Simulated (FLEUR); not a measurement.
Computed results, one entry a study.

```cif
data_mnpd3
_symmetry_space_group_name_H-M 'P 1'
_symmetry_Int_Tables_number 1
_cell_length_a 2.7528
_cell_length_b 5.5055
_cell_length_c 20.6112
_cell_angle_alpha 90.000
_cell_angle_beta 90.000
_cell_angle_gamma 120.000
_cell_volume 270.52
loop_
_atom_site_label
_atom_site_type_symbol
_atom_site_fract_x
_atom_site_fract_y
_atom_site_fract_z
_atom_site_occupancy
Pd1 Pd 0.00000 0.00000 0.33962 1
Pd2 Pd 0.00000 0.50000 0.33962 1
Pd3 Pd 0.66667 0.16667 0.44867 1
Pd4 Pd 0.66667 0.66667 0.44867 1
Pd5 Pd 0.33333 0.33333 0.55772 1
Pd6 Pd 0.33333 0.83333 0.55772 1
Mn7 Mn 0.00000 0.00000 0.66038 1
Mn8 Mn 0.00000 0.50000 0.66038 1
_calc_subject '1 ML Mn on Pd(111), fcc site, 3 substrate layers: parallel and opposed starts'
_calc_method 'PBE; all-electron FLAPW film, Dirac cores, scalar-relativistic bands (and 1 further level or step)'
_calc_program 'FLEUR MaX-R8.1'
_calc_settings_of_one_run 'kmax 3.6 1/bohr, gmax 10.8 1/bohr, muffin tin radii Pd: 2.38, Mn: 2.38 bohr, lmax Pd: [8, 6], Mn: [8, 6], hist occupations, smearing width 0.05 eV, mixer Anderson, mixing 0.03, max iterations 120, stop 2.00e-5 me/bohr³, film mode on, collinear spin, 12×6×1 k-mesh, mesh matched on, starting moments 0 0 0 0 0 0 3.5 -3.5 μB'
_calc_cost '5 runs, 1.9 h in all on 4 MPI ranks of Arm Neoverse V1, shared host (the runs of this entry)'
_calc_notes 'This is the lowest of 3 finished starts, no proof of the ground state. A substrate of 3 unrelaxed layers is a model; thickness and relaxation can move these numbers.'
_calc_lowest_state_found 'antiferromagnetic (initial antiferro q=(0,1/2,0) +-)'
_calc_largest_site_spin_moment '3.76 μB'
_calc_next_finished_state 'ferromagnetic, with opposed induced moments, 254 meV a seeded atom higher'
_calc_energy_gained_by_spin_polarisation '1174 meV a seeded atom'
_calc_orbital_moment_on_the_atom_of_largest_spin_along_its_spin_spin_orbit_run '0.0126 μB'
```

[Logs and program files are shortened in this print: banners, set-up blocks, solver, clock and traceback lines can be left out without a mark of their own.]

[Logs are printed without paths, hosts, clocks, repeated set-up lines and the standing remarks that a program may print on its own settings, such as how far it seeks lower states.]

[Hosts, paths, dates, database ids (printed as entryN), source tags and the programs' standing remarks are cut or masked in the printed files.]

[Where a cell is said to come from a database of computed structures, the database is the Materials Project.]
